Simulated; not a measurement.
# CCH3 on Al(110), ontop start, 2x2 cell: work function, bands and core levels, part 2 of 3

Aim: how the adsorbate changes the work function, the valence spectrum and the core levels in CCH3 on Al(110), ontop start, 2x2 cell.

DFT, PBE, plane-wave PAW, default files, scalar-relativistic.

So far, work function, upper face (eV): step 2 (the clean face) 3.95; step 3 (relaxing the atoms) 3.72.

## (4) Layer-resolved bands, DOS and potential (continued)

Peaks of A(k,E) at the labelled points: for each region the eleven nearest the zero at most, each over 6 % of that point's highest, less those above the energy where the solved bands run out; weight and spread sum the levels within three half widths or 0.3 eV, so near peaks share levels. Peaks of the spectral function, the first 40 of 176 rows:

```tsv
point	weight on	E (eV)	A (1/eV)	weight near the peak	rms spread of levels (eV)
X	total	-1.94	1.383	0.314	0.021
X	total	-1.32	0.533	0.144	0.093
X	total	-1.12	0.286	0.191	0.173
X	total	-0.92	0.312	0.114	0.147
X	total	-0.72	0.272	0.079	0.095
X	total	-0.34	1.25	0.285	0
X	total	0.1	2.343	0.567	0
X	total	0.5	0.868	0.151	0.037
X	total	0.82	2.909	0.794	0.046
X	total	1.34	0.513	0.096	0.004
X	total	1.8	0.301	0.129	0.131
X	top	-1.96	0.247	0.214	0.132
X	top	-1.32	0.157	0.042	0.086
X	top	-0.92	0.139	0.051	0.127
X	top	-0.74	0.101	0.043	0.091
X	top	-0.34	0.217	0.049	0
X	top	0.1	0.365	0.087	0
X	top	0.5	0.112	0.015	0.074
X	top	0.84	0.623	0.187	0.059
X	top	1.34	0.102	0.017	0.007
X	top	1.8	0.131	0.064	0.139
X	top	2.08	0.158	0.063	0.138
X	middle	-2.24	0.661	0.184	0.081
X	middle	-1.94	0.436	0.1	0.018
X	middle	-1.32	0.157	0.044	0.097
X	middle	-1.12	0.094	0.06	0.175
X	middle	-0.92	0.106	0.04	0.147
X	middle	-0.72	0.093	0.029	0.097
X	middle	-0.34	0.409	0.094	0
X	middle	0.1	0.752	0.183	0
X	middle	0.5	0.265	0.049	0.048
X	middle	0.82	0.712	0.19	0.043
X	middle	1.34	0.16	0.032	0.004
X	bottom	-2.24	1.214	0.321	0.061
X	bottom	-1.94	0.7	0.155	0.001
X	bottom	-1.32	0.22	0.059	0.094
X	bottom	-1.12	0.115	0.062	0.117
X	bottom	-0.34	0.624	0.143	0
X	bottom	0.1	1.224	0.297	0
X	bottom	0.5	0.49	0.086	0.004
```

The DOS has structure finer than the step of the table below, so its rows give means over 0.5 eV, whole bins alone (the curve runs from -16.4 to 4.22 eV). Peaks (eV: height): total -6.38: 10.5, -2.08: 11.1, -0.88: 9.64, 1.32: 11.2; Al 3p -2.17: 7.45, 1.23: 7.62, 3.23: 8.44, 3.73: 8.09; Al 3s -4.78: 2.81, 0.03: 3.07, 1.02: 2.89, 3.23: 3.04; C 2p -10.68: 0.774, -6.38: 4.26; H 1s -14.38: 1.58, -10.68: 0.492, -6.38: 1.72.

DOS against E, zero at the Fermi level; means over each step; values in states/eV/cell:

```tsv
E (eV)	total	Al 3p	Al 3s	C 2p	H 1s	C 2s
-15.5	0	0	0	0	0	0
-15.0	0.0107	8.1e-4	2.8e-4	6.1e-4	0.00239	0.00647
-14.5	3.53	0.270	0.0912	0.203	0.788	2.14
-14.0	0.463	0.0356	0.0119	0.0266	0.104	0.281
-13.5	0	0	0	0	0	0
-13.0	0	0	0	0	0	0
-12.5	0	0	0	0	0	0
-12.0	0	0	0	0	0	0
-11.5	5.1e-4	7.3e-5	2.5e-4	5.6e-5	3.1e-5	9.9e-5
-11.0	1.38	0.258	0.485	0.182	0.110	0.332
-10.5	2.91	0.653	0.709	0.432	0.280	0.812
-10.0	2.53	0.965	1.15	0.109	0.0798	0.216
-9.5	2.15	1.10	0.903	0.0414	0.0248	0.0682
-9.0	2.39	1.37	0.938	0.0282	0.0117	0.0293
-8.5	3.86	2.16	1.52	0.0778	0.0281	0.0594
-8.0	4.29	2.50	1.55	0.138	0.0332	0.0541
-7.5	4.36	2.53	1.48	0.233	0.0502	0.0454
-7.0	4.85	2.63	1.44	0.564	0.143	0.0364
-6.5	9.02	2.94	1.60	3.16	1.20	0.0213
-6.0	8.21	3.51	2.02	1.89	0.707	0.0126
-5.5	6.81	3.40	2.09	1.000	0.266	0.00446
-5.0	7.43	3.87	2.58	0.733	0.176	0.00960
-4.5	6.68	3.66	2.33	0.477	0.126	0.0169
-4.0	6.70	3.85	2.19	0.458	0.103	0.0251
-3.5	7.45	4.41	2.32	0.497	0.0996	0.0251
-3.0	8.33	5.22	2.22	0.619	0.123	0.0277
-2.5	9.67	6.51	2.07	0.767	0.139	0.0275
-2.0	9.76	6.62	2.03	0.798	0.117	0.0240
-1.5	8.17	5.63	1.60	0.670	0.0806	0.0274
-1.0	8.67	5.82	2.13	0.393	0.0402	0.0315
-0.5	7.98	5.26	2.03	0.309	0.0340	0.0332
0.0	9.31	5.71	2.77	0.292	0.0315	0.0404
0.5	10.2	6.84	2.52	0.208	0.0246	0.0619
1.0	11.0	7.33	2.73	0.185	0.0231	0.0526
1.5	10.7	7.06	2.59	0.168	0.0229	0.0553
2.0	9.99	6.67	2.16	0.145	0.0396	0.0585
2.5	11.0	7.05	2.33	0.206	0.0597	0.0916
3.0	12.7	7.72	2.49	0.167	0.125	0.125
3.5	13.9	7.57	2.51	0.171	0.198	0.145
```

Sums over each group's atoms; a table of it gives point samples, which can step over narrow peaks. DOS of the group against E, zero at the Fermi level; 7 of 11 lines; values in states/eV:

```tsv
E (eV)	other layers: Al 3p	other layers: Al 3s	layer 3: Al 3p	layer 2: Al 3p	layer 1: Al 3p	adsorbate: C 2p	layer 1: Al 3s
-15	0	0	0	4.6e-6	9.6e-6	1.1e-5	3.6e-6
-14	3.5e-5	1.1e-5	2.5e-4	0.00445	0.00969	0.0108	0.00338
-13	0	0	0	0	0	0	0
-12	0	0	0	0	0	0	0
-11	0.0407	0.0648	0.0301	0.0521	0.0691	0.136	0.143
-10	0.340	0.484	0.213	0.266	0.204	0.115	0.101
-9	0.487	0.341	0.402	0.330	0.163	0.0263	0.0996
-8	0.844	0.667	0.833	0.539	0.335	0.142	0.285
-7	0.898	0.581	0.722	0.600	0.334	0.484	0.295
-6	1.47	0.965	0.757	0.932	0.468	1.81	0.455
-5	1.54	1.09	0.762	1.00	0.571	0.726	0.507
-4	1.56	0.961	0.825	0.896	0.625	0.464	0.496
-3	2.21	0.908	0.949	0.948	0.963	0.603	0.486
-2	2.69	0.912	1.27	1.23	1.43	0.787	0.407
-1	2.40	1.03	1.20	1.06	1.31	0.402	0.432
0	2.55	1.26	1.02	1.00	1.17	0.296	0.456
1	3.25	1.14	1.15	1.10	1.81	0.183	0.486
2	2.92	0.803	1.05	1.18	1.46	0.144	0.364
3	3.38	0.859	1.35	1.36	1.70	0.165	0.442
4	3.19	0.859	1.40	1.22	1.70	0.168	0.377
```

This run's widths, added to any smearing of the DOS itself: Gaussian 0.15 eV, Lorentzian 0.2 eV. Intensity against binding energy, zero at the Fermi level; values in % of the maximum within 13 eV:

```tsv
binding energy (eV)	21.2 eV	40.8 eV	250 eV	1486.7 eV	5414.7 eV
-1	0.502	0.701	2.53	2.74	2.60
0	6.33	9.92	46.1	53.5	51.7
1	14.8	21.9	86.9	92.0	86.0
2	24.9	32.5	95.9	93.3	85.0
3	21.2	27.6	86.8	94.3	89.7
4	17.3	22.5	75.1	89.6	88.2
5	25.4	30.5	81.0	98.3	98.3
6	58.8	61.4	83.2	82.9	80.7
7	22.7	26.2	56.1	61.0	59.2
8	7.77	11.7	51.2	62.8	61.9
9	3.36	5.74	31.2	39.9	39.8
10	7.37	11.6	43.7	49.9	48.3
11	8.07	12.2	33.3	28.9	24.7
12	-	0.845	2.35	2.05	1.76
13	-	0.802	2.28	1.66	1.27
14	-	8.57	25.1	14.6	8.89
15	-	3.17	9.26	5.47	3.40
16	-	0.481	1.38	0.921	0.650
```

Maxima picked by a test of local sharpness, so broad peaks and shoulders can be missing; peaks within 0.45 eV of a curve's cut are left out. Valence peaks, by row, the first 40 of 51 rows:

```tsv
photon energy (eV)	binding energy (eV)	height (% of the maximum within 13 eV)	main shell	its share (%)
21.2	10.65	23.92	C 2p	51.06
21.2	6.4	100	C 2p	76.15
21.2	3.85	18.05	C 2p	69.56
21.2	2.55	25.14	C 2p	73.49
21.2	2.15	25.85	C 2p	74.33
40.8	14.4	55.47	C 2s	73.94
40.8	10.65	35.85	C 2s	46.13
40.8	6.4	100	C 2p	81.96
40.8	3.85	23.5	C 2p	57.5
40.8	2.55	32.57	C 2p	61.05
40.8	2.15	33.74	C 2p	61.29
250	14.4	162.5	C 2s	93.93
250	10.65	92.16	C 2s	66.75
250	10.1	46.49	C 2s	40.56
250	8.4	50.52	Al 3s	51.71
250	7.85	52.87	Al 3s	48.96
250	7.25	56.94	Al 3s	46.6
250	6.4	89.13	C 2p	37.04
250	5.05	81.26	Al 3s	50.24
250	4.85	80.86	Al 3s	51.32
250	3.85	76.62	Al 3s	48.15
250	3.2	88.34	Al 3p	46.4
250	2.15	100	Al 3p	55.01
250	0.95	88.2	Al 3p	53.23
1487	14.4	93.28	C 2s	93.83
1487	10.7	71.67	C 2s	48.17
1487	10.05	51.67	Al 3s	73.13
1487	8.4	64.16	Al 3s	82.81
1487	7.85	64.26	Al 3s	81.7
1487	7.25	65.84	Al 3s	81.36
1487	5.55	85.05	Al 3s	83.3
1487	4.8	99.77	Al 3s	84.77
1487	3.9	90.71	Al 3s	82.39
1487	3.35	100	Al 3s	80.67
1487	2.6	95.6	Al 3s	74.69
1487	2.1	97.15	Al 3s	73.02
1487	0.9	93.91	Al 3s	75.89
1487	0.5	85.04	Al 3s	76.84
5415	14.4	55.89	C 2s	91.45
5415	10.7	57.84	Al 3s	63.32
```

The planar mean, electrostatic potential oscillates, so the rows of the table below give means over windows of 0.5 Å about each position, cut where the curve ends. Its maxima inside the range that stand out by 2 % of the span (Å: eV): 8.86: -4.21, 10.36: -4.23, 11.59: -4.20, 14.73: 2.29. Its minima: 8.18: -5.20, 9.68: -5.24, 11.04: -4.94, 12.54: -5.97, 15.27: 0.828.

From the Fermi level. Planar mean, electrostatic potential against z; means over each step:

z (Å), planar mean, electrostatic potential (eV) and a bar from the least value:
```
      0.0       3.90 ##############################
      0.5       3.94 ##############################
      1.0       3.95 ##############################
      1.5       3.96 ##############################
      2.0       3.96 ##############################
      2.5       3.95 ##############################
      3.0       3.95 ##############################
      3.5       3.95 ##############################
      4.0       3.95 ##############################
      4.5       3.93 ##############################
      5.0       3.87 ##############################
      5.5       3.68 #############################
      6.0       3.05 ###########################
      6.5       1.08 #####################
      7.0      -2.27 ###########
      7.5      -3.74 ######
      8.0      -4.83 ###
      8.5      -4.78 ###
      9.0      -4.31 ####
      9.5      -5.01 ##
     10.0      -4.70 ###
     10.5      -4.37 ####
     11.0      -4.81 ###
     11.5      -4.30 ####
     12.0      -4.72 ###
     12.5      -5.75 
     13.0      -4.65 ###
     13.5      -3.90 ######
     14.0      -1.29 ##############
     14.5       1.83 #######################
     15.0       1.61 #######################
     15.5       1.33 ######################
     16.0       2.75 ##########################
     16.5       3.47 ############################
     17.0       3.70 #############################
     17.5       3.74 #############################
     18.0       3.75 #############################
     18.5       3.75 #############################
     19.0       3.75 #############################
     19.5       3.75 #############################
     20.0       3.75 #############################
     20.5       3.75 #############################
     21.0       3.75 #############################
     21.5       3.75 #############################
     22.0       3.75 #############################
     22.5       3.75 #############################
     23.0       3.77 #############################
     23.5       3.81 ##############################
     24.0       3.85 ##############################
```

The intensity has structure finer than the step of the table below, so its rows give means over 1 eV, whole bins alone (the curve runs from -16.4 to 1.43 eV). Peaks (eV: height): C K -10.7: 14.6, -6.4: 99.9; C K, E along x -6.4: 116, -2.0: 31.3; C K, E along y -6.5: 134, -2.4: 40.3; C K, E along z -14.4: 14.1, -10.7: 37.3, -5.8: 65.5; Al K-beta -2.2: 99.9.

Shapes are the site's partial DOS without matrix elements, which overweights lines from ligand s bands. Table of intensity by emission energy less the core level's binding energy, zero at the Fermi level; means over each step; 7 of 9 lines; values in % of the unpolarised maximum:

```tsv
emission energy less the core level's binding energy (eV)	C K	C K, E along x	C K, E along y	C K, E along z	Al K-beta	Al K-beta, E along x	Al K-beta, E along y
-15	1.44	0.854	0.0380	3.44	1.33	1.16	1.50
-14	2.55	1.50	0.0480	6.11	1.89	1.64	2.15
-13	0.128	0.0933	0.0619	0.228	0.966	0.942	1.07
-12	0.226	0.142	0.0851	0.450	1.56	1.56	1.75
-11	7.51	3.24	0.158	19.1	6.68	6.71	7.99
-10	5.36	2.74	0.355	13.0	15.3	15.4	17.1
-9	1.92	1.53	1.11	3.11	25.1	26.1	27.6
-8	5.73	5.07	5.06	7.06	38.2	37.9	40.9
-7	37.2	37.3	52.4	22.0	44.4	47.5	50.4
-6	69.0	74.3	72.8	60.0	53.4	52.0	58.2
-5	26.2	19.9	15.2	43.5	59.4	58.4	72.0
-4	16.7	15.7	17.1	17.3	64.8	64.5	80.2
-3	22.0	22.5	31.8	11.7	84.5	80.7	87.8
-2	26.1	30.4	37.6	10.4	96.4	88.4	93.4
-1	14.9	20.3	17.6	6.88	84.7	79.9	75.2
0	5.44	7.68	4.75	3.18	43.8	40.8	35.8
```

Sums over each group's atoms; left-over states aren't shared out by site. Site centres, by row:

```tsv
group	element	shell	occupied states	centre of occupied part (eV)	centre up to the window's top (eV)
adsorbate	H	1s	2.443	-7.557	-6.153
adsorbate	C	2s	2.192	-11.99	-9.863
adsorbate	C	2p	6.973	-5.215	-4.479
layer 1	Al	3s	3.898	-4.813	-2.604
layer 1	Al	3p	7.28	-3.736	-0.8296
layer 2	Al	3s	3.584	-5.069	-2.319
layer 2	Al	3p	8.154	-4.313	-1.844
layer 3	Al	3s	3.594	-5.027	-2.151
layer 3	Al	3p	8.184	-4.349	-1.809
other layers	Al	3s	8.315	-4.512	-2.359
other layers	Al	3p	15.34	-3.721	-0.9652
```

Shapes are the site's partial DOS without matrix elements, which overweights lines from ligand s bands. Emission peaks, by row:

```tsv
line	energy (eV)	height (%)
C K	-14.4	5.902
C K	-10.65	14.68
C K	-6.35	100
C K	-2.1	27.13
C K, E along x	-10.65	6.31
C K, E along x	-6.35	117.4
C K, E along x	-2	31.34
C K, E along y	-6.45	135.4
C K, E along y	-2.4	40.33
C K, E along z	-14.4	14.21
C K, E along z	-10.65	37.52
C K, E along z	-5.8	65.57
C K, E along z	-3	12.09
C K, E along z	-1.95	10.69
C K, E along z	-0.55	6.517
Al K-beta	-2.2	100
Al K-beta, E along x	-2.3	90.62
Al K-beta, E along y	-2.2	98.16
Al K-beta, E along z	-8.15	36.86
Al K-beta, E along z	-5.85	52.99
Al K-beta, E along z	-2.2	111.2
Al K-beta, E along z	-0.95	99.53
Al L2,3	-10.7	33.31
Al L2,3	-9.95	42.07
Al L2,3	-8.3	61.4
Al L2,3	-7.25	60.05
Al L2,3	-4.9	100
Al L2,3	-3.3	93.32
Al L2,3	-0.9	83.16
```

Recipe: projected DOS times atomic cross section and asymmetry factor (unpolarised light, 60° from the beam), occupied states only, Fermi edge at 300 K, a Lorentzian width of 0.2 eV growing by 0 eV per eV of binding energy, and a resolution of 0.15 eV. Each atom is damped by exp[−depth/(λ cos θ)], θ = 0° from the normal, λ from the universal curve. Curves are cut 10 eV under the photon energy, above any shell that the free atom's threshold puts out of reach, or at the lower edge of the window: 11.2 eV at 21.2 eV, 16.4 eV at 40.8 eV, 16.4 eV at 250 eV, 16.4 eV at 1486.7 eV and 16.4 eV at 5414.7 eV. Matrix elements of the solid and inelastic losses aren't modelled, nor non-dipole terms, which matter above 3 keV.

How the area divides among the shells (%):

```tsv
shell	21.2 eV	40.8 eV	250 eV	1486.7 eV	5414.7 eV
H 1s	14.6	7.0	0.7	0.1	0.0
C 2s	2.2	12.1	17.0	9.5	5.9
C 2p	70.2	56.6	8.5	0.9	0.1
Al 3s	7.2	10.6	37.1	73.6	88.3
Al 3p	5.8	13.7	36.6	16.0	5.5
```

Cross sections used, in Mb an electron:

```tsv
shell	21.2 eV	40.8 eV	250 eV	1486.7 eV	5414.7 eV
H 1s	1.9	0.29	0.0011	3.0e-6	3.7e-8
C 2s	0.58	0.56	0.028	3.1e-4	6.8e-6
C 2p	2.7	0.84	0.0047	9.8e-6	5.9e-8
Al 3s	0.15	0.15	0.012	3.5e-4	1.3e-5
Al 3p	0.070	0.10	0.0061	4.0e-5	4.4e-7
```

Regions along c: top from 13.5 to 20.1 Å, middle from 10.4 to 13.5 Å, bottom from 3.5 to 10.4 Å. The top region begins above the slab's first layer, so it holds the added atoms alone, and the space between regions isn't listed.

The largest force component on a free atom is 0.054 eV/Å, a little over the usual target of 0.03 eV/Å. The work function differs by 0.03 eV from that of the relaxation's coarser mesh, a measure of the mesh error. At the Fermi level the DOS is 9.68 states/eV a cell, and on the broadened curves Al 3p holds 60 % of the total there.

## (5) Core holes

XPS shifts tell sites apart. Each chosen atom gets a core hole in a self-consistent pass of its own.

input.yaml reads:

```yaml
crystal:
  lattice:
    - [8.08, 0.0, 0.0]
    - [0.0, 5.713422792, 0.0]
    - [0.0, 0.0, 24.543422792]
  atoms:
    - { symbol: H, position: [-0.0851150635, -0.2499983744, 0.6543156506] }
    - { symbol: H, position: [0.7431802543, -0.0947176353, 0.6278983718] }
    - { symbol: H, position: [0.7427773406, 0.5956118317, 0.6278867684] }
    - { symbol: C_h, position: [-0.1777091781, -0.2497518041, 0.6214062224] }
    - { symbol: C_h, position: [-0.0974112887, -0.2499218252, 0.5651068969] }
    - { symbol: Al_h, position: [0.0176611127, 0.0224329829, 0.5354310968] }
    - { symbol: Al, position: [0.4903361926, 0.0023925457, 0.5344360383] }
    - { symbol: Al, position: [0.0176240577, 0.4776664627, 0.5354418851] }
    - { symbol: Al_h, position: [0.490359549, 0.4976316802, 0.5344384605] }
    - { symbol: Al, position: [0.2554376119, 0.250029012, 0.477689876] }
    - { symbol: Al, position: [0.7498543076, 0.2500389788, 0.4791842757] }
    - { symbol: Al, position: [0.2528415972, 0.7500108571, 0.4772652223] }
    - { symbol: Al, position: [0.7591929184, 0.7500630203, 0.4943461619] }
    - { symbol: Al_h, position: [0.0, 0.0, 0.421975023] }
    - { symbol: Al, position: [0.5, 0.0, 0.421975023] }
    - { symbol: Al, position: [0.0, 0.5, 0.421975023] }
    - { symbol: Al, position: [0.5, 0.5, 0.421975023] }
    - { symbol: Al, position: [0.25, 0.25, 0.363777937] }
    - { symbol: Al, position: [0.75, 0.25, 0.363777937] }
    - { symbol: Al, position: [0.25, 0.75, 0.363777937] }
    - { symbol: Al, position: [0.75, 0.75, 0.363777937] }
    - { symbol: Al, position: [0.0, 0.0, 0.30558085] }
    - { symbol: Al, position: [0.5, 0.0, 0.30558085] }
    - { symbol: Al, position: [0.0, 0.5, 0.30558085] }
    - { symbol: Al, position: [0.5, 0.5, 0.30558085] }
kpoints:
  mp_grid: { grid: [6, 8, 1] }
scf:
  occupations: { method: fermi_dirac, width: 0.05 }
  n_extra_bands: 19
hamiltonian:
  xc: pbe
  pseudopotentials: { kind: paw }
output:
  forces: true
  write_potential: true
  volumetric_format: []
  core_levels:
    shells: { C_h: "1s", Al_h: "2p" }
    counted_from: fermi_level
    add_spin: false
efield:
  axis: 3
  dipole_correction: true
```

Started as:

```
> dft run input.yaml --threads 4 --pin off --max-ram 12288MiB --backend cpu --events-out ev --progress --plain --runs-dir out
```

Elapsed: 3.3 min, on 4 threads of Intel Xeon 6975P-C (Granite Rapids), shared host; peak memory 2.7 GiB; 13 min of CPU time.

(Part 2 of 3 ends here.)

[Logs are printed without paths, hosts, clocks, repeated set-up lines and the standing remarks that a program may print on its own settings, such as how far it seeks lower states.]

[Hosts, paths, dates, database ids (printed as entryN), source tags and the programs' standing remarks are cut or masked in the printed files.]

[Maps of the electrostatic potential energy from the program leave out the sawtooth potential of an applied field or a dipole correction, so their vacuum need not be flat; work functions include it.]
